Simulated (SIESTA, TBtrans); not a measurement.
# biphenyldithiolate between adatoms on two Al(111) faces, 3 x 3 cell: electron transport, first of a series, part 3 of 3

Aim: the trend of the conductance over a series that starts from biphenyldithiolate between adatoms on two Al(111) faces, 3 x 3 cell. The current runs along the third cell vector; the first and last atoms are layers of the leads.

SIESTA 5.4.2 and TBtrans 5.4.2; PBE, numerical atomic orbitals (DZP), PseudoDojo norm-conserving files converted to PSML; Green functions with half-infinite leads (the session's first sound run).

So far, conductance (G₀): step 4 (transmission at zero bias, case twist 0°) 0.0160; step 6 (case twist 20°) 0.0105; step 8 (biphenyldithiolate between adatoms on two Al(111) faces, 3 x 3 …) 0.00509.

### 10. T(E) at 0 V, case twist 60°

This step: PBE, numerical atomic orbitals (DZP), PseudoDojo norm-conserving files converted to PSML; Hamiltonian of the periodic cell between leads' self-energies (TBtrans 5.4.2).

File TBT.fdf:

```
TS.Voltage 0 eV
TBT.HS DEV.TSHS
%block TBT.k
  4 0 0 0.0
  0 4 0 0.0
  0 0 1 0.0
%endblock TBT.k
%block TBT.Contour.line
  from -1.02 eV to 1.02 eV
  delta 0.04 eV
  method mid-rule
%endblock TBT.Contour.line
TBT.T.Bulk true
TBT.DOS.Gf true
TBT.T.Eig 3
TBT.Elecs.Eta 0.0001 eV
%include DEV.fdf
```

On the command line:

```bash
$ OMP_NUM_THREADS=1 mpirun -n 4 tbtrans TBT.fdf > s3.tbt0.out
```

Log:

```text
[set-up: chosen lines alone; mixer, timer, moment and ruler lines and repeats of a warning are left out throughout]
                           *  WELCOME TO TBtrans  *
reinit: Reading from file TBT.fdf
reinit: System Label: DEV
tbt: Number of transport k-points = 10
tbt: Electronic temperature (reference)             =  300.0000 K
tbt: No applied bias
tbt:           >> Electrodes <<
tbt: >> Left
tbt:   Chemical shift                               =    0.000000 eV
tbt:   Electronic temperature                       =  300.000000 K
[...]
Overlap          :  S(245,17574)|@R=2 =   0.00
 Right principal cell is extending out with 3456 elements:
    Atom 2 connects with atom 19
    Orbital 24 connects with orbital 245
    Hamiltonian value: |H(24,26570)|@R=-2 =  0.108E-06 eV
    Overlap          :  S(24,26570)|@R=-2 =   0.00
Region (42): [A]-device
  [ 28 -- 69 ]
  [ 1 -- 27 ]
  [ 28 -- 34 ]
  [ 70 -- 96 ]
  [ 50 -- 69 ]
Region (4): [TRI] device region
tbt: [memory] sum of electrode and sparse: 74.781 MB
tbt: Estimated file size of DEV.TBT.nc: 2.329 MB
[...]
Currents (ensure entire Fermi function window):
Left -> Right, V [V] / I [A]:  0.00000     V /  0.00000     A
Left -> Right, V [V] / P [W]:  0.00000     V /  0.00000     W
```

Run time: 11 min. Hardware: 4 MPI ranks of Arm Neoverse V1, shared host; peak memory 0.61 GiB.

One spin. The transmission by energy, zero at the Fermi level:

energy (eV), transmission and a bar:
```
   -1.000     0.0295 ##############################
   -0.920     0.0199 ####################
   -0.880     0.0168 ################
   -0.800     0.0126 ############
   -0.720     0.0096 #########
   -0.640     0.0074 ######
   -0.600     0.0063 #####
   -0.520     0.0050 ####
   -0.440     0.0056 ####
   -0.360     0.0033 ##
   -0.320     0.0029 #
   -0.240     0.0025 #
   -0.160     0.0022 #
   -0.120     0.0022 #
   -0.080     0.0032 ##
   -0.040     0.0031 ##
    0.000     0.0018 
    0.040     0.0018 
    0.120     0.0016 
    0.160     0.0017 
    0.240     0.0018 
    0.320     0.0020 
    0.360     0.0022 #
    0.440     0.0018 
    0.480     0.0022 #
    0.520     0.0019 
    0.600     0.0018 
    0.640     0.0018 
    0.720     0.0019 
    0.800     0.0020 
    0.880     0.0021 #
    0.920     0.0021 #
    1.000     0.0023 #
```

The conductance is 0.00215 G0, 0.14 times that of the case twist 0°. That is a thermal mean; T at the Fermi level itself gives 0.00179 G0. At the Fermi level one eigenchannel carries it, with T = 0.0018 (means over the transverse mesh).

### 11. The junction at zero bias, case twist 75°

This step: PBE, numerical atomic orbitals (DZP), PseudoDojo norm-conserving files converted to PSML; periodic run of the junction (SIESTA 5.4.2).

System of this step: biphenyldithiolate between adatoms on two Al(111) faces, 3 x 3 cell. The cell holds 96 atoms: 74 Al, 2 S, 12 C and 8 H. Cell: a = 8.570 Å, b = 8.570 Å, c = 33.296 Å, α = 90.0°, β = 90.0°, γ = 60.0°. Regions: left electrode layer, 27 atoms (27 Al); scattering region, 42 atoms (20 Al, 2 S, 12 C and 8 H); right electrode layer, 27 atoms (27 Al). The structure's axis is c.

Changed here: twist 75°.

File DEV.fdf:

```
SystemLabel DEV
NumberOfAtoms 96
NumberOfSpecies 4
%block ChemicalSpeciesLabel
  1 13 Al
  2 16 S
  3 6 C
  4 1 H
%endblock ChemicalSpeciesLabel
LatticeConstant 1.0 Ang
%block LatticeVectors
  8.570134 0.000000 0.000000
  4.285067 7.421954 0.000000
  0.000000 0.000000 33.296239
%endblock LatticeVectors
AtomicCoordinatesFormat Ang
%block AtomicCoordinatesAndAtomicSpecies
  0.000000 0.000000 1.166248 1
  1.428356 2.473985 1.166248 1
  2.856711 4.947969 1.166248 1
  2.856711 0.000000 1.166248 1
  4.285067 2.473985 1.166248 1
  5.713423 4.947969 1.166248 1
  5.713423 0.000000 1.166248 1
  7.141778 2.473985 1.166248 1
  8.570134 4.947969 1.166248 1
  1.428356 0.824662 3.498743 1
  2.856711 3.298646 3.498743 1
  4.285067 5.772631 3.498743 1
  4.285067 0.824662 3.498743 1
  5.713423 3.298646 3.498743 1
  7.141778 5.772631 3.498743 1
  7.141778 0.824662 3.498743 1
  8.570134 3.298646 3.498743 1
  9.998490 5.772631 3.498743 1
  2.856711 1.649323 5.831238 1
  4.285067 4.123308 5.831238 1
  5.713423 6.597292 5.831238 1
  5.713423 1.649323 5.831238 1
  7.141778 4.123308 5.831238 1
  8.570134 6.597292 5.831238 1
  8.570134 1.649323 5.831238 1
  9.998490 4.123308 5.831238 1
  11.426846 6.597292 5.831238 1
  4.285067 2.473985 7.930483 1
  5.447564 0.995519 9.071791 2
  5.547082 1.330345 10.815423 3
[... 60 atom lines left out ...]
  5.713423 1.649323 32.129991 1
  7.141778 4.123308 32.129991 1
  8.570134 6.597292 32.129991 1
  8.570134 1.649323 32.129991 1
  9.998490 4.123308 32.129991 1
  11.426846 6.597292 32.129991 1
%endblock AtomicCoordinatesAndAtomicSpecies
XC.Functional GGA
XC.Authors PBE
PAO.BasisSize DZP
PAO.EnergyShift 0.01 Ry
PAO.SplitNorm 0.15
Mesh.Cutoff 250 Ry
ElectronicTemperature 300 K
Spin non-polarized
MaxSCFIterations 200
SCF.MustConverge true
SCF.DM.Tolerance 0.0001
SCF.H.Tolerance 0.001 eV
SCF.Mixer.Method Pulay
SCF.Mixer.Weight 0.05
SCF.Mixer.History 10
WriteMullikenPop 1
%block kgrid.MonkhorstPack
  4 0 0 0.0
  0 4 0 0.0
  0 0 2 0.0
%endblock kgrid.MonkhorstPack
%block TS.Elecs
  Left
  Right
%endblock TS.Elecs
%block TS.Elec.Left
  HS ELEC.TSHS
  chemical-potential Left
  semi-inf-direction -A3
  electrode-position 1
  bulk false
  Eta 0.0001 eV
  Out-of-core true
  tbt.Out-of-core false
%endblock TS.Elec.Left
%block TS.Elec.Right
  HS ELEC.TSHS
  chemical-potential Right
  semi-inf-direction +A3
  electrode-position end -1
  bulk false
  Eta 0.0001 eV
  Out-of-core true
  tbt.Out-of-core false
%endblock TS.Elec.Right
%block TS.ChemPots
  Left
  Right
%endblock TS.ChemPots
%block TS.ChemPot.Left
  mu V/2
  contour.eq
    begin
      C-Left
      T-Left
    end
%endblock TS.ChemPot.Left
%block TS.Contour.C-Left
  part circle
  from -40.0 eV + V/2 to -10 kT + V/2
  points 25
  method g-legendre
%endblock TS.Contour.C-Left
%block TS.Contour.T-Left
  part tail
  from prev to inf
  points 10
  method g-fermi
%endblock TS.Contour.T-Left
%block TS.ChemPot.Right
  mu -V/2
  contour.eq
    begin
      C-Right
      T-Right
    end
%endblock TS.ChemPot.Right
%block TS.Contour.C-Right
  part circle
  from -40.0 eV - V/2 to -10 kT - V/2
  points 25
  method g-legendre
%endblock TS.Contour.C-Right
%block TS.Contour.T-Right
  part tail
  from prev to inf
  points 10
  method g-fermi
%endblock TS.Contour.T-Right
TS.Elecs.Neglect.Principal true
TS.Contours.Eq.Pole 2.5 eV
%block TS.Contours.nEq
  neq
%endblock TS.Contours.nEq
%block TS.Contour.nEq.neq
  part line
  from -|V|/2 - 5 kT to |V|/2 + 5 kT
  delta 0.02 eV
  method mid-rule
%endblock TS.Contour.nEq.neq
SaveElectrostaticPotential true
DM.UseSaveDM true
SolutionMethod diagon
TS.HS.Save true
```

Atom lines that are left out differ too.

On the command line:

```bash
$ OMP_NUM_THREADS=1 mpirun -n 4 siesta DEV.fdf > s4.scf0.out
```

Log:

```text
[...]
initatomlists: Number of atoms, orbitals, and projectors:     96  1184  1504
siesta: k-grid: Number of k-points = 23
Attempting to read DM from file... Failed...
InitMesh: MESH = 72 x 72 x 320 = 1658880
[...]
iscf     Eharris(eV)        E_KS(eV)     FreeEng(eV)     dDmax    Ef(eV) dHmax(eV)
[...]
scf:   18    -7341.941030    -7341.941025    -7342.007436  0.000082 -4.409828  0.002544
   scf:   19    -7341.941028    -7341.941027    -7342.007445  0.000173 -4.409687  0.001312
   scf:   20    -7341.941027    -7341.941027    -7342.007445  0.000021 -4.409709  0.001245
   scf:   21    -7341.941025    -7341.941026    -7342.007446  0.000033 -4.409651  0.000681
[...]
SCF Convergence by DM+H criterion
max |DM_out - DM_in|         :     0.0000334616
max |H_out - H_in|      (eV) :     0.0006813861
SCF cycle converged after 21 iterations
siesta:         Total =   -7341.941026
siesta:         Fermi =      -4.409651
dhscf: Vacuum level (max, mean) =   -0.358320   -0.603459 eV
Job completed
```

Run time: 18 min. Hardware: 4 MPI ranks; peak memory 2.4 GiB.

The largest force on an atom between the electrode layers is 1.1 eV/Å, so this geometry lies well off its minimum at this level.

### 12. T(E) at 0 V, case twist 75°

This step: PBE, numerical atomic orbitals (DZP), PseudoDojo norm-conserving files converted to PSML; Hamiltonian of the periodic cell between leads' self-energies (TBtrans 5.4.2).

TBT.fdf is that of step 10.

On the command line:

```bash
$ OMP_NUM_THREADS=1 mpirun -n 4 tbtrans TBT.fdf > s4.tbt0.out
```

Log:

```text
[set-up: chosen lines alone; mixer, timer, moment and ruler lines and repeats of a warning are left out throughout]
                           *  WELCOME TO TBtrans  *
reinit: Reading from file TBT.fdf
reinit: System Label: DEV
tbt: Number of transport k-points = 10
tbt: Electronic temperature (reference)             =  300.0000 K
tbt: No applied bias
tbt:           >> Electrodes <<
tbt: >> Left
tbt:   Chemical shift                               =    0.000000 eV
tbt:   Electronic temperature                       =  300.000000 K
[...]
Overlap          :  S(245,17574)|@R=2 =   0.00
 Right principal cell is extending out with 3456 elements:
    Atom 2 connects with atom 19
    Orbital 24 connects with orbital 245
    Hamiltonian value: |H(24,26570)|@R=-2 =  0.108E-06 eV
    Overlap          :  S(24,26570)|@R=-2 =   0.00
Region (42): [A]-device
  [ 28 -- 69 ]
  [ 1 -- 27 ]
  [ 28 -- 34 ]
  [ 70 -- 96 ]
  [ 50 -- 69 ]
Region (4): [TRI] device region
tbt: [memory] sum of electrode and sparse: 74.738 MB
tbt: Estimated file size of DEV.TBT.nc: 2.329 MB
[...]
Currents (ensure entire Fermi function window):
Left -> Right, V [V] / I [A]:  0.00000     V /  0.00000     A
Left -> Right, V [V] / P [W]:  0.00000     V /  0.00000     W
```

Run time: 10 min. Hardware: 4 MPI ranks; peak memory 0.61 GiB.

One spin. Transmission against energy, zero at the Fermi level:

energy (eV), transmission and a bar:
```
   -1.000    0.00724 ##############################
   -0.960    0.00607 #########################
   -0.880    0.00450 ##################
   -0.840    0.00397 ###############
   -0.800    0.00354 #############
   -0.720    0.00282 ##########
   -0.680    0.00253 #########
   -0.640    0.00226 ########
   -0.560    0.00173 #####
   -0.520    0.00153 ####
   -0.440    0.00168 #####
   -0.400    0.00140 ####
   -0.360    0.00098 ##
   -0.280    0.00079 #
   -0.240    0.00075 #
   -0.200    0.00073 #
   -0.120    0.00073 #
   -0.080    0.00114 ###
   -0.040    0.00101 ##
    0.000    0.00056 
    0.040    0.00057 
    0.080    0.00053 
    0.120    0.00053 
    0.200    0.00057 
    0.240    0.00059 
    0.280    0.00061 
    0.360    0.00072 #
    0.400    0.00065 #
    0.440    0.00061 
    0.480    0.00072 #
    0.520    0.00059 
    0.560    0.00057 
    0.640    0.00060 
    0.680    0.00062 
    0.720    0.00063 
    0.800    0.00069 #
    0.840    0.00071 #
    0.880    0.00072 #
    0.960    0.00077 #
    1.000    0.00080 #
```

The conductance is 7.0e-4 G0, 0.044 times that of the case twist 0°. That is a thermal mean; T at the Fermi level itself gives 5.6e-4 G0, and T(E) is not smooth near it. The largest eigenchannels at the Fermi level pass 5.5e-4 and 6.6e-6 (means over the transverse mesh).

### 13. The junction at zero bias, case twist 90°

This step: PBE, numerical atomic orbitals (DZP), PseudoDojo norm-conserving files converted to PSML; periodic run of the junction (SIESTA 5.4.2).

Changed here: twist 90°.

Edit DEV.fdf of step 11 so:

```diff
@@ -13,3 +13,3 @@
   4.285067 7.421954 0.000000
-  0.000000 0.000000 33.296239
+  0.000000 0.000000 33.375679
 %endblock LatticeVectors
@@ -45,11 +45,11 @@
   4.285067 2.473985 7.930483 1
-  5.447564 0.995519 9.071791 2
-  5.547082 1.330345 10.815423 3
+  4.005877 0.660695 9.144519 2
+  4.343287 0.880083 10.876653 3
 [... 60 atom lines left out ...]
-  5.713423 1.649323 32.129991 1
-  7.141778 4.123308 32.129991 1
-  8.570134 6.597292 32.129991 1
-  8.570134 1.649323 32.129991 1
-  9.998490 4.123308 32.129991 1
-  11.426846 6.597292 32.129991 1
+  5.713423 1.649323 32.209432 1
+  7.141778 4.123308 32.209432 1
+  8.570134 6.597292 32.209432 1
+  8.570134 1.649323 32.209432 1
+  9.998490 4.123308 32.209432 1
+  11.426846 6.597292 32.209432 1
 %endblock AtomicCoordinatesAndAtomicSpecies
```

Atom lines that are left out differ too.

On the command line:

```bash
$ OMP_NUM_THREADS=1 mpirun -n 4 siesta DEV.fdf > s5.scf0.out
```

Log:

```text
[...]
initatomlists: Number of atoms, orbitals, and projectors:     96  1184  1504
siesta: k-grid: Number of k-points = 23
Attempting to read DM from file... Failed...
InitMesh: MESH = 72 x 72 x 320 = 1658880
[...]
iscf     Eharris(eV)        E_KS(eV)     FreeEng(eV)     dDmax    Ef(eV) dHmax(eV)
[...]
scf:   17    -7341.900438    -7341.900420    -7341.963731  0.000288 -4.401702  0.002760
   scf:   18    -7341.900422    -7341.900421    -7341.963734  0.000031 -4.401688  0.002414
   scf:   19    -7341.900426    -7341.900424    -7341.963742  0.000172 -4.401578  0.001008
   scf:   20    -7341.900424    -7341.900424    -7341.963743  0.000042 -4.401576  0.000810
[...]
SCF Convergence by DM+H criterion
max |DM_out - DM_in|         :     0.0000415770
max |H_out - H_in|      (eV) :     0.0008099505
SCF cycle converged after 20 iterations
siesta:         Total =   -7341.900424
siesta:         Fermi =      -4.401576
dhscf: Vacuum level (max, mean) =   -0.352251   -0.613780 eV
Job completed
```

Elapsed: 17 min, on 4 MPI ranks; peak memory 2.4 GiB.

The largest force on an atom between the electrode layers is 1.1 eV/Å, so this geometry lies well off its minimum at this level.

### 14. Transmission at zero bias, case twist 90°

This step: PBE, numerical atomic orbitals (DZP), PseudoDojo norm-conserving files converted to PSML; Hamiltonian of the periodic cell between leads' self-energies (TBtrans 5.4.2).

TBT.fdf is that of step 12.

On the command line:

```bash
$ OMP_NUM_THREADS=1 mpirun -n 4 tbtrans TBT.fdf > s5.tbt0.out
```

Log:

```text
[set-up: chosen lines alone; mixer, timer, moment and ruler lines and repeats of a warning are left out throughout]
                           *  WELCOME TO TBtrans  *
reinit: Reading from file TBT.fdf
reinit: System Label: DEV
tbt: Number of transport k-points = 10
tbt: Electronic temperature (reference)             =  300.0000 K
tbt: No applied bias
tbt:           >> Electrodes <<
tbt: >> Left
tbt:   Chemical shift                               =    0.000000 eV
tbt:   Electronic temperature                       =  300.000000 K
[...]
Overlap          :  S(245,17574)|@R=2 =   0.00
 Right principal cell is extending out with 3456 elements:
    Atom 2 connects with atom 19
    Orbital 24 connects with orbital 245
    Hamiltonian value: |H(24,26570)|@R=-2 =  0.108E-06 eV
    Overlap          :  S(24,26570)|@R=-2 =   0.00
Region (42): [A]-device
  [ 28 -- 69 ]
  [ 1 -- 27 ]
  [ 28 -- 34 ]
  [ 70 -- 96 ]
  [ 50 -- 69 ]
Region (4): [TRI] device region
tbt: [memory] sum of electrode and sparse: 74.811 MB
tbt: Estimated file size of DEV.TBT.nc: 2.329 MB
[...]
Currents (ensure entire Fermi function window):
Left -> Right, V [V] / I [A]:  0.00000     V /  0.00000     A
Left -> Right, V [V] / P [W]:  0.00000     V /  0.00000     W
```

The job ended after 10 min (4 MPI ranks; peak memory 0.61 GiB).

One spin. The transmission by energy, zero at the Fermi level:

energy (eV), transmission and a bar from the least value:
```
   -1.000    0.00046 ##############################
   -0.920    0.00039 ########################
   -0.880    0.00036 ######################
   -0.800    0.00033 ###################
   -0.720    0.00030 ################
   -0.640    0.00026 #############
   -0.600    0.00023 ##########
   -0.520    0.00019 #######
   -0.440    0.00027 ##############
   -0.360    0.00012 ##
   -0.320    0.00011 #
   -0.240    0.00011 #
   -0.160    0.00012 #
   -0.120    0.00013 ###
   -0.080    0.00023 ##########
   -0.040    0.00020 ########
    0.000    0.00011 
    0.040    0.00010 
    0.120    0.00011 
    0.160    0.00012 #
    0.240    0.00013 ##
    0.320    0.00017 #####
    0.360    0.00018 ######
    0.440    0.00015 ####
    0.520    0.00012 #
    0.600    0.00013 ##
    0.640    0.00014 ###
    0.720    0.00015 ####
    0.800    0.00016 #####
    0.880    0.00017 ######
    0.920    0.00018 ######
    1.000    0.00020 ########
```

The conductance is 1.4e-4 G0, 0.0085 times that of the case twist 0°. That is a thermal mean; T at the Fermi level itself gives 1.1e-4 G0, and T(E) is not smooth near it. The largest eigenchannels at the Fermi level pass 6.0e-5, 4.0e-5 and 5.7e-6 (means over the transverse mesh).

### 15. Comparing the runs

The series side by side:

```csv
case,conductance (G₀)
twist 0°,0.01595
twist 20°,0.01054
twist 40°,0.005088
twist 60°,0.002155
twist 75°,7.01e-4
twist 90°,1.35e-4
```

The runs together. Transmission against energy, zero at the Fermi level:

```csv
energy (eV),twist 0°,twist 20°,twist 40°,twist 60°,twist 75°,twist 90°
-1.000,0.170,0.151,0.0865,0.0295,0.00724,4.6e-4
-0.920,0.116,0.0976,0.0555,0.0199,0.00518,3.9e-4
-0.840,0.0855,0.0687,0.0389,0.0144,0.00397,3.4e-4
-0.760,0.0671,0.0515,0.0289,0.0110,0.00317,3.1e-4
-0.680,0.0542,0.0395,0.0217,0.00841,0.00253,2.8e-4
-0.600,0.0421,0.0298,0.0161,0.00630,0.00193,2.3e-4
-0.520,0.0316,0.0227,0.0127,0.00501,0.00153,1.9e-4
-0.440,0.0325,0.0246,0.0143,0.00561,0.00168,2.7e-4
-0.400,0.0624,0.0353,0.0143,0.00464,0.00140,2.0e-4
-0.360,0.0216,0.0162,0.00865,0.00331,9.8e-4,1.2e-4
-0.280,0.0153,0.0115,0.00652,0.00261,7.9e-4,1.1e-4
-0.200,0.0138,0.0102,0.00578,0.00234,7.3e-4,1.1e-4
-0.120,0.0133,0.00952,0.00540,0.00225,7.3e-4,1.3e-4
-0.040,0.0180,0.0122,0.00666,0.00310,0.00101,2.0e-4
0.000,0.0110,0.00771,0.00426,0.00179,5.6e-4,1.1e-4
0.040,0.0266,0.0155,0.00472,0.00175,5.7e-4,1.0e-4
0.120,0.00979,0.00693,0.00389,0.00161,5.3e-4,1.1e-4
0.200,0.00980,0.00702,0.00407,0.00172,5.7e-4,1.3e-4
0.280,0.0102,0.00735,0.00427,0.00181,6.1e-4,1.4e-4
0.360,0.0118,0.00863,0.00516,0.00219,7.2e-4,1.8e-4
0.440,0.0108,0.00775,0.00427,0.00177,6.1e-4,1.5e-4
0.480,0.0145,0.0113,0.00577,0.00218,7.2e-4,1.3e-4
0.520,0.0110,0.00846,0.00487,0.00192,5.9e-4,1.2e-4
0.600,0.0104,0.00772,0.00437,0.00179,5.8e-4,1.3e-4
0.680,0.0109,0.00808,0.00453,0.00186,6.2e-4,1.4e-4
0.760,0.0119,0.00878,0.00486,0.00199,6.7e-4,1.6e-4
0.840,0.0131,0.00942,0.00509,0.00208,7.1e-4,1.7e-4
0.920,0.0140,0.00993,0.00526,0.00214,7.4e-4,1.8e-4
1.000,0.0155,0.0109,0.00569,0.00229,8.0e-4,2.0e-4
```

### 16. Trend over the series

This step: conductance over a series of junctions (SIESTA post-processed).

The members are gathered to read the trend.

Table of conductance by twist:

```csv
twist (°),"conductance (G0 = 2e²/h, a cell)"
0.0,0.0160
20.0,0.0105
40.0,0.00509
60.0,0.00215
75.0,7.0e-4
90.0,1.4e-4
```

### 17. What came out

```
conductance, twist 0°  : 0.0160 G₀
conductance, twist 90° : 1.4e-4 G₀
```

**Reading.** The conductance goes from 0.0160 to 1.4e-4 G0 as the twist goes from 0 to 90 deg, falling at every step. The geometry stands as built, unrelaxed; at zero bias the first case bears forces up to 1.1 eV/Å on atoms away from the electrode layers. Semilocal functionals misplace molecular levels, as a rule towards the Fermi level. The lower face lies in the electrode layer itself, so the junction's own Hamiltonian is kept there and the leads enter by their self-energies alone. In the case twist 0° T(E) doesn't run one way near the Fermi level; it lies from 0.010 to 0.027 within 0.08 eV. The transverse mesh and the energy step were not refined, so the conductance is not shown to be converged. Of the session's 22 records, 8 are not shown: repeated electrode runs and relaxations, cycles of the same form as earlier ones, some side tests of settings, or summaries that rest on unsound runs.

[Logs are printed without paths, hosts, clocks, repeated set-up lines and the standing remarks that a program may print on its own settings, such as how far it seeks lower states.]

[Hosts, paths, dates, database ids (printed as entryN), source tags and the programs' standing remarks are cut or masked in the printed files.]

[The hand estimate by Mott's formula is printed only where it lies within 25 % of the full integral.]
